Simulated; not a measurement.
# Is Mn3BSb (Mn3SbB antiperovskite) a stable metal?, part 2 of 3

Question: is the lattice of Mn3BSb (Mn3SbB antiperovskite) stable, and if so, what are its coupling constant and resistivity?

DFT PBE, scalar-relativistic, plane waves, PAW.

So far. Step 2 (Relaxing cell and atoms): The largest force is now zero by symmetry and the largest stress component 0.0097 GPa, small enough for phonons. The relaxed cell has a = 4.099 Å (conventional setting).

The structure was built from a prototype and need not be the compound's stable phase.

**3. Phonons: q 2×2×2, k 4×4×4**

Before any scattering is computed, the phonons show whether the structure is a minimum.

The input, input.yaml:

```yaml
crystal:
  lattice:
    - [4.0987453812, 0.0, 0.0]
    - [0.0, 4.0987453812, 0.0]
    - [0.0, 0.0, 4.0987453812]
  atoms:
    - { symbol: Sb, position: [0.0, 0.0, 0.0] }
    - { symbol: Mn, position: [0.5, 0.5, 0.0], spin: 2.86 }
    - { symbol: Mn, position: [0.5, 0.0, 0.5], spin: 2.86 }
    - { symbol: Mn, position: [0.0, 0.5, 0.5], spin: 2.86 }
    - { symbol: B, position: [0.5, 0.5, 0.5], spin: -0.22 }
kpoints:
  mp_grid: { grid: [4, 4, 4] }
hamiltonian:
  xc: pbe
scf:
  occupations: { method: gaussian, width: 0.15 }
output:
  eigenvalues: true
  populations: true
magnetization:
  spin_polarized: true
phonons:
  method: dfpt
  qmesh: [2, 2, 2]
  temperatures: { t_max: 1000, t_step: 50 }
  qpath:
    path:
      - [[0.0, 0.0, 0.0], [0.0, 0.5, 0.0], [0.5, 0.5, 0.0], [0.0, 0.0, 0.0], [0.5, 0.5, 0.5], [0.0, 0.5, 0.0]]
      - [[0.5, 0.5, 0.5], [0.5, 0.5, 0.0]]
    npoints: 10
```

The run is started by

```sh
> dft run input.yaml --threads 4 --pin off --max-ram 16384MiB --backend cpu --events-out ev --progress --plain --runs-dir out
```

Numbers of over 12 decimals in the logs are rounded to 6 here.

Log:

```text
[...]
Crystal: 5 atoms, lattice volume = 68.858 Å³
Basis set: ecut = 420 eV, 1357 PW (Γ), exchange–correlation on 60×60×60 points (8 copies of the dense FFT grid, shifted against one another)
Bands: 44, of which v1, the nominal top of the filled ones, is band 32 counted from 1 (31 counted from 0)
Symmetry: 48 space group operations
[...]
k-points: 10 of 64
[...]
Starting moments: Σ|m| = 8.8 μB on 4 of 5 sites
[...]
SCF 1 converged in 12 iterations: F = -18336.560154 eV  dr2 = 1.29e-9
[...]
a single point of the input's cell can leave the moments in the input for a lower state (scf.lower_state_search): this run first made a single point of its cell. This run's own SCFs start from the density of the state that the single point found, with the moments in the input. The single point stayed on the moments in the input.
Stability of the state it starts from, as read at its close in the collinear treatment: not read negative (Ritz values of 1 − χ₀K, real part plus size of imaginary part, from 0.99 to 1.4, by its mixing steps under the symmetry group of the SCF that read it); its run was given moments
[...]
SCF iter   1: F=—  HF=-18336.560156 eV  |F-HF|=—  |Δ(HF+E_count)|=         —  Δρ=1.91e-6 (↑1.91e-6 ↓9.17e-7)  dr2=2.29e-9  dr2_m=6.43e-10  M=9.041 μB ∫|m|=9.720 μB  β_m=0.65  ethr=3.25e-8  ⟨swp⟩=3.5  Hψ=5697  notcnv=0
eigensolver tolerance schedule: the retry pair's looser diagonalisation over-reported the residual by 8949.02 of it (diagonalisation noise at 0.10 of the residual, at the tolerance the schedule requests for it); recorded, not acted on — ethr = c·dr2/N_el stays at c = 1.0e-1
[...]
SCF iter   2: F=—  HF=-18336.560154 eV  |F-HF|=—  |Δ(HF+E_count)|=   1.87e-6  Δρ=1.74e-6 (↑1.74e-6 ↓7.05e-7)  dr2=2.87e-9  dr2_m=2.12e-10  M=9.041 μB ∫|m|=9.720 μB  β_m=0.34  ethr=3.63e-12  ⟨swp⟩=3.0  Hψ=1865  notcnv=0
[...]
SCF iter   8: F=-18336.560154 eV  HF=-18336.560154 eV  |F-HF|=7.28e-12  |Δ(HF+E_count)|=  3.64e-12  Δρ=3.39e-8 (↑2.25e-8 ↓3.39e-8)  dr2=2.87e-12  dr2_m=6.06e-14  M=9.041 μB ∫|m|=9.720 μB  ethr=1.00e-12  ⟨swp⟩=3.8  Hψ=3230  notcnv=0
SCF 2 converged in 8 iterations: F = -18336.560154 eV  dr2 = 2.87e-12
[...]
SCF iter   4: F=-18336.560154 eV  HF=-18336.560154 eV  |F-HF|=3.64e-12  |Δ(HF+E_count)|=    0.00e0  Δρ=5.53e-8 (↑5.53e-8 ↓5.19e-8)  dr2=8.90e-12  dr2_m=2.54e-13  M=9.041 μB ∫|m|=9.720 μB  ethr=1.00e-12  ⟨swp⟩=2.0  Hψ=1570  notcnv=0
SCF 3 converged in 4 iterations: F = -18336.560154 eV  dr2 = 8.90e-12
phonons: the bands overlap, so this run is a metal and interpolates without the dipole-dipole term. If the crystal is really an insulator or semiconductor, its LO-TO splitting is missing
NSCF: frozen V_eff on 10 k-points
[...]
DFPT response loops at q = (0, 0, 0) (fractional): preconditioner auto → Kerker (q_TF=auto, 2.688 Å⁻¹) (partly filled bands, converged f_vac=0.000); β = 1.00, the filter's whole step (`scf.mixing.beta` (0.30) is not read by the response loops under this deck's `scf.mixing.preconditioner`; to damp them name `kerker` or `kerker_dos`, under which they read `scf.mixing.beta`, and type it under 1.00, their step now; both keys bind the ground state too); Anderson in place of MSR1
[...]
SCF converged after 8 iterations
Magnetization: 9.0409 μB (36.0204 up, 26.9796 down)
Absolute magnetization: 9.7197 μB (∫|ρ↑−ρ↓|, with the PAW one-centre terms)
[...]
Per-site moments (μB) at R_I (Å): [(-0.045950, 1.195528), (2.709271, 0.845366), (2.709271, 0.845366), (2.709271, 0.845366), (-0.191157, 0.845366)]
Free energy (F): -18336.560154 eV
[...]
Internal energy: -18336.508276 eV  (E = F + TS)
E sigma→0 (E₀):  -18336.534215 eV
Entropy (-TS):   -0.051878 eV (-10.376 meV/atom)
Fermi energy:    15.454333 eV
[...]
--- Band table (eV; the first three rows and the last of 20) ---
  k-point 0 ↑: bands = [... 28 lower, 13.5532, 13.5532, 13.9964, 13.9964, 14.5401, 14.8005, 14.8005, 14.8005, ... 8 higher]
  k-point 1 ↑: bands = [... 28 lower, 13.4084, 13.7414, 13.7414, 13.9900, 14.3066, 14.8010, 15.2288, 15.2288, ... 8 higher]
  k-point 2 ↑: bands = [... 28 lower, 13.2329, 13.6314, 13.6314, 13.7990, 14.0820, 14.8016, 15.6737, 16.5659, ... 8 higher]
  k-point 9 ↓: bands = [... 28 lower, 15.7585, 15.7585, 15.7585, 16.9190, 16.9190, 17.2629, 17.6628, 17.6628, ... 8 higher]
--- Phonons (Γ-DFPT): 4 representative perturbations + reference (Σ response iterations 24) ---
  ASR residual: 3.522e-5 → 0.000e0 eV/Å²; symmetrization residual: 5.447e-7 eV/Å²
  ASR residual per site (eV/Å²): 1.03e-5 3.52e-5 3.52e-5 3.52e-5 8.91e-6
  Γ frequencies (cm⁻¹): 0.00 0.00 0.00 127.53 127.53 127.53 129.62 129.62 129.62 155.05 155.05 155.05 620.83 620.83 620.83
--- Phonons (arbitrary-q DFPT): 4 irreducible q on the 2×2×2 mesh ---
  q = [0.0000, 0.0000, 0.0000] (star 1, of the zone-centre solve; hermiticity 7.15e-8, symmetrization 1.52e-12): -0.00 -0.00 -0.00 127.53 127.53 127.53 129.62 129.62 129.62 155.05 155.05 155.05 620.83 620.83 620.83
  q = [0.0000, 0.0000, -0.5000] (star 3, 9 solved perturbations in 126 linear systems a pass and spin channel, the states on 27 of 64 k-point pairs; hermiticity 5.65e-8, symmetrization 1.21e-12): 44.01 61.57 61.57 72.22 81.55 81.55 118.72 125.92 125.92 126.57 126.57 269.85 586.32 621.83 621.83
[...]
sum rule: each row above includes the acoustic sum rule's correction from the zone centre's row sums; it moved no ω² by more than (0.47 cm⁻¹)²
  mesh force constants: q→R imaginary residual 4.45e-18; ASR residual 3.522e-5 → 0.000e0 eV/Å²; symmetrization residual 1.954e-14 eV/Å²
  interpolated dispersion: 62 rows × 15 modes
  density of states and harmonic sums: on the 16×16×16 q-mesh, interpolated from the force constants of a 2×2×2 supercell (no non-analytic term)
  largest difference from the sums on the solved wave vectors: F 3.23e-2 eV, S 3.43e-5 and C_V 3.06e-5 eV/K
  zero-point energy: 0.200094 eV/cell   skipped modes (ω ≤ 0): 115, of them read as no rigid motion or as one in doubt: 112 (7.727e-1 modes/cell left out, lowest -61.30 cm⁻¹)   left out of the sums: 5.16e-2 of the cell's modes: C_V's classical limit lies that fraction below 3 k_B per atom; for a crystal, a wire or a layer, F and S can be off by more, and a phonons.interpolated_qmesh denser along its periods is the remedy for the sampling
--- Löwdin populations: 5 sites ---
  site symbol       q [e]    m [muB]
     0     Sb     15.3361    -0.0881
     1     Mn     14.3804     3.1755
     2     Mn     14.3804     3.1755
     3     Mn     14.3804     3.1755
     4      B      4.0705    -0.3829
  spilling = 0.007178 (of n_electrons = 63.000000)
```

Wall time 2 min (4 threads of Arm Neoverse V1, shared host); peak memory 1.5 GiB.

This step gave:

| Quantity | Value |
| --- | --- |
| magnetization | 9.041 μB |
| absolute magnetization | 9.720 μB |
| site moments | -0.04595, 2.709, 2.709, 2.709, -0.1912 μB |
| share of imaginary modes in the plain interpolation between solved wavevectors | 0.051 |
| highest frequency, solved or plainly interpolated | 621.8 cm⁻¹ |

Solved on the 2×2×2 mesh alone; all other wavevectors are interpolated. The phonon branches at the labelled points (cm⁻¹):

```
    point  branch 1  branch 2  branch 3  branch 4  branch 12  branch 13  branch 14  branch 15
        Γ         0         0         0       128        155        621        621        621
  halfway        33        33        58       104        206        605        621        621
        X        44        62        62        72        270        586        622        622
  halfway       -57        58        71        76        274        589        609        621
        M       -61        50        50        78        292        592        592        620
  halfway       -32        45        80        97        216        607        608        621
        Γ         0         0         0       128        155        621        621        621
  halfway        28        28        62        94        227        606        606        608
        R        35        35        35        80        318        581        581        581
  halfway       -37        17        67        82        279        588        605        607
        X        44        62        62        72        270        586        622        622
jump to R        35        35        35        80        318        581        581        581
  halfway       -35        43        43        80        299        587        587        603
        M       -61        50        50        78        292        592        592        620
```

Lowest modes at the softest wavevector of the mesh. Modes at q = (0.500, 0.500, 0.000), with each element's share of the kinetic energy (negative means imaginary):

```
mode  frequency (cm⁻¹)  Sb %  Mn %  B %
   1             -61.2     0   100    0
   2              49.9    26    74    0
   3              49.9    26    74    0
   4              77.8     0    85   15
   5              87.5     0   100    0
   6              87.5     0   100    0
```

Displacements in mode 1 (-61.2 cm⁻¹), the largest set to 1, in the home cell:
```
Sb1  0.00  0.00  0.00
Mn2  0.00  0.00  0.00
Mn3  1.00  0.00  0.00
Mn4  0.00 -1.00  0.00
B5   0.00  0.00  0.00
```

Displacements in mode 2 (49.9 cm⁻¹), the largest set to 1, in the home cell:
```
Sb1 -0.39 -0.01  0.00
Mn2 -0.03 -1.00  0.00
Mn3  0.00  0.00  0.00
Mn4  0.00  0.00  0.00
B5   0.00  0.06  0.00
```

Among the solved wavevectors the lowest mode, translations apart, is -61.2 cm⁻¹, imaginary.

**4. Phonons by linear response: q 2×2×2, k 6×6×6**

An imaginary mode on so few k-points may come from the sampling, so the phonons are repeated with another k mesh.

Changes to input.yaml since step 3:

```diff
@@ -12,3 +12,3 @@
 kpoints:
-  mp_grid: { grid: [4, 4, 4] }
+  mp_grid: { grid: [6, 6, 6] }
 hamiltonian:
```

The mesh is denser.

Log:

```text
[...]
Crystal: 5 atoms, lattice volume = 68.858 Å³
Basis set: ecut = 420 eV, 1357 PW (Γ), exchange–correlation on 60×60×60 points (8 copies of the dense FFT grid, shifted against one another)
Bands: 44, of which v1, the nominal top of the filled ones, is band 32 counted from 1 (31 counted from 0)
Symmetry: 48 space group operations
[...]
k-points: 20 of 216
[...]
Starting moments: Σ|m| = 8.8 μB on 4 of 5 sites
[...]
SCF 1 converged in 12 iterations: F = -18336.556156 eV  dr2 = 1.59e-8
[...]
SCF iter   7: F=-18336.556156 eV  HF=-18336.556156 eV  |F-HF|=0.00e0  |Δ(HF+E_count)|=    0.00e0  Δρ=6.69e-8 (↑3.10e-8 ↓6.69e-8)  dr2=5.62e-12  dr2_m=2.93e-13  M=8.593 μB ∫|m|=9.355 μB  ethr=1.00e-12  ⟨swp⟩=3.7  Hψ=6391  notcnv=0
SCF 2 converged in 7 iterations: F = -18336.556156 eV  dr2 = 5.62e-12
[...]
SCF iter   4: F=-18336.556156 eV  HF=-18336.556156 eV  |F-HF|=1.09e-11  |Δ(HF+E_count)|=  3.64e-12  Δρ=6.60e-8 (↑4.01e-8 ↓6.60e-8)  dr2=7.67e-12  dr2_m=3.69e-13  M=8.593 μB ∫|m|=9.355 μB  ethr=1.00e-12  ⟨swp⟩=2.0  Hψ=3162  notcnv=0
SCF 3 converged in 4 iterations: F = -18336.556156 eV  dr2 = 7.67e-12
[...]
SCF converged after 7 iterations
Magnetization: 8.5934 μB (35.7967 up, 27.2033 down)
Absolute magnetization: 9.3557 μB (∫|ρ↑−ρ↓|, with the PAW one-centre terms)
[...]
Per-site moments (μB) at R_I (Å): [(-0.061251, 1.195528), (2.603380, 0.845366), (2.603380, 0.845366), (2.603380, 0.845366), (-0.199257, 0.845366)]
Free energy (F): -18336.556156 eV
[...]
Internal energy: -18336.507460 eV  (E = F + TS)
E sigma→0 (E₀):  -18336.531808 eV
Entropy (-TS):   -0.048696 eV (-9.739 meV/atom)
Fermi energy:    15.511572 eV
[...]
--- Band table (eV; the first three rows and the last of 40) ---
  k-point 0 ↑: bands = [... 28 lower, 13.6022, 13.6022, 14.0671, 14.0671, 14.5889, 14.8817, 14.8817, 14.8817, ... 8 higher]
  k-point 1 ↑: bands = [... 28 lower, 13.5949, 13.7709, 13.7709, 14.0671, 14.4807, 14.8820, 15.0029, 15.0029, ... 8 higher]
  k-point 2 ↑: bands = [... 28 lower, 13.3701, 13.7591, 13.7591, 14.0249, 14.2214, 14.8825, 15.7138, 15.7138, ... 8 higher]
  k-point 19 ↓: bands = [... 28 lower, 15.7026, 15.7026, 15.7026, 16.8570, 16.8570, 17.1999, 17.6014, 17.6014, ... 8 higher]
[...]
ASR residual: 6.028e-5 → 0.000e0 eV/Å²; symmetrization residual: 1.914e-6 eV/Å²
  ASR residual per site (eV/Å²): 1.12e-5 6.03e-5 6.03e-5 6.03e-5 2.03e-5
[...]
--- Phonons (arbitrary-q DFPT): 4 irreducible q on the 2×2×2 mesh ---
[...]
interpolated dispersion: 62 rows × 15 modes
[...]
--- Löwdin populations: 5 sites ---
  site symbol       q [e]    m [muB]
     0     Sb     15.2808    -0.1349
     1     Mn     14.4092     3.0548
     2     Mn     14.4092     3.0548
     3     Mn     14.4092     3.0548
     4      B      4.0410    -0.4029
  spilling = 0.007152 (of n_electrons = 63.000000)
```

The job ended after 5 min (4 threads; peak memory 1.4 GiB; 19 min of CPU time).

Numbers from this step:

```yaml
magnetization: 8.593 μB
absolute_magnetization: 9.356 μB
site_moments: -0.06125, 2.603, 2.603, 2.603, -0.1993 μB
share_of_imaginary_modes_in_the_plain_interpolation_between_solved_wavevectors: 0.1058
highest_frequency_solved_or_plainly_interpolated: 613.8 cm⁻¹
```

Solved on the 2×2×2 mesh alone; all other wavevectors are interpolated. Phonon branches along the path, in cm⁻¹:

```
    point  branch 1  branch 2  branch 3  branch 4  branch 12  branch 13  branch 14  branch 15
        Γ         0         0         0       121        146        612        612        612
  halfway        14        14        39        95        196        592        613        613
        X       -46        32        32        60        262        566        614        614
  halfway       -84        30        43        53        267        567        594        608
        M       -87       -44        42        42        289        568        568        603
  halfway       -61        17        71        83        207        592        593        611
        Γ         0         0         0       121        146        612        612        612
  halfway       -40       -40        36        90        219        590        590        592
        R       -35       -35       -35        86        318        557        557        557
  halfway       -68       -51        47        84        274        565        588        589
        X       -46        32        32        60        262        566        614        614
jump to R       -35       -35       -35        86        318        557        557        557
  halfway       -66       -20       -20        82        297        562        562        584
        M       -87       -44        42        42        289        568        568        603
```

Lowest modes at the softest wavevector of the mesh. The modes at q = (0.000, 0.500, 0.500) (shares of kinetic energy by element, %) (negative means imaginary):

```
mode  frequency (cm⁻¹)  Sb %  Mn %  B %
   1             -87.2     0   100    0
   2             -44.1     0    85   15
   3              42.4    20    80    0
   4              42.4    20    80    0
   5              74.6     0   100    0
   6              74.6     0   100    0
```

Displacements in mode 1 (-87.2 cm⁻¹), the largest set to 1, in the home cell:
```
Sb1  0.00  0.00  0.00
Mn2  0.00 -1.00  0.00
Mn3  0.00  0.00  1.00
Mn4  0.00  0.00  0.00
B5   0.00  0.00  0.00
```

Displacements in mode 5 (74.6 cm⁻¹), the largest set to 1, in the home cell (x, y, z of the real part, then of the imaginary part):
```
Sb1  0.00  0.00  0.00  0.00  0.00  0.00
Mn2 -0.87  0.00  0.00 -0.22  0.00  0.00
Mn3 -0.98  0.00  0.00  0.20  0.00  0.00
Mn4  0.00  0.00  0.00  0.00  0.00  0.00
B5   0.00  0.00  0.00  0.00  0.00  0.00
```

The modes has structure finer than the step of the table below, so its rows give means over 25 cm⁻¹, whole bins alone (the curve runs from -97.2 to 642 cm⁻¹). Peaks (cm⁻¹: height): B 572.4: 0.0539, 604.9: 0.0576; Mn -74.0: 0.0233, 84.1: 0.0635, 135.3: 0.0538, 223.6: 0.0204, 265.5: 0.0164, 604.9: 0.00988; Sb 84.1: 0.0369, 126.0: 0.0510.

Phonopy on the run's constants, 13x13x13 mesh, Gaussian sigma 5.3 cm⁻¹. Modes against wavenumber; means over each step; values in 1/cm⁻¹/cell:

```
wavenumber (cm⁻¹)        B       Mn       Sb
              -75   5.5e-6   0.0200   8.4e-4
              -50   5.9e-5   0.0177  0.00121
              -25   1.4e-4   0.0159  0.00133
                0   2.2e-4  0.00724  0.00170
               25   4.7e-4   0.0175  0.00326
               50   5.4e-4   0.0221  0.00316
               75   8.7e-4   0.0458   0.0190
              100  0.00143   0.0448   0.0338
              125  0.00216   0.0504   0.0432
              150  0.00151   0.0380   0.0120
              175  0.00125   0.0129   3.8e-4
              200   9.7e-4   0.0125   9.4e-6
              225   6.8e-4   0.0146   3.6e-7
              250   4.4e-4   0.0114        0
              275   3.1e-4   0.0124        0
              300   7.2e-5  0.00352        0
              325   2.6e-6   2.1e-4        0
              350        0        0        0
              375        0        0        0
              400        0        0        0
              425        0        0        0
              450        0        0        0
              475        0        0        0
              500        0        0        0
              525        0        0        0
              550  0.00708   7.4e-5   8.2e-7
              575   0.0458  0.00216   9.9e-6
              600   0.0475  0.00729   1.3e-5
              625  0.00850  0.00158   2.0e-6
```

No LO-TO term; unit eigenvectors of the mass-weighted matrix. Modes at Γ, with each element's share of the kinetic energy:

```
mode  frequency (cm⁻¹)  symmetry  Sb %  Mn %  B %
   1               0.0       T1u    41    55    4
   2               0.0       T1u    41    55    4
   3               0.0       T1u    41    55    4
   4             120.7   unnamed     0   100    0
   5             120.7   unnamed     0   100    0
   6             120.7   unnamed     0   100    0
   7             121.0   unnamed    32    58   10
   8             121.0   unnamed    32    58   10
   9             121.0   unnamed    32    58   10
  10             146.1       T1u    27    70    3
  11             146.1       T1u    27    70    3
  12             146.1       T1u    27    70    3
  13             612.3       T1u     0    17   83
  14             612.3       T1u     0    17   83
  15             612.3       T1u     0    17   83
```

Displacements in mode 6 (120.7 cm⁻¹), the largest set to 1:
```
Sb1  0.00  0.00  0.00
Mn2  0.11 -1.00  0.00
Mn3 -0.11  0.00 -0.01
Mn4  0.00  1.00  0.01
B5   0.00  0.00  0.00
```

Displacements in mode 8 (121.0 cm⁻¹), the largest set to 1:
```
Sb1 -0.01 -0.50  0.04
Mn2  0.00 -0.04 -0.08
Mn3  0.00  1.00  0.00
Mn4  0.02 -0.04  0.00
B5   0.02  0.96 -0.08
```

Among the solved wavevectors the lowest mode, translations apart, is -87.2 cm⁻¹, imaginary.

(Continued in part 3 of 3.)

[Logs are printed without paths, hosts, clocks, repeated set-up lines and the standing remarks that a program may print on its own settings, such as how far it seeks lower states.]

[Hosts, paths, dates, database ids (printed as entryN), source tags and the programs' standing remarks are cut or masked in the printed files.]
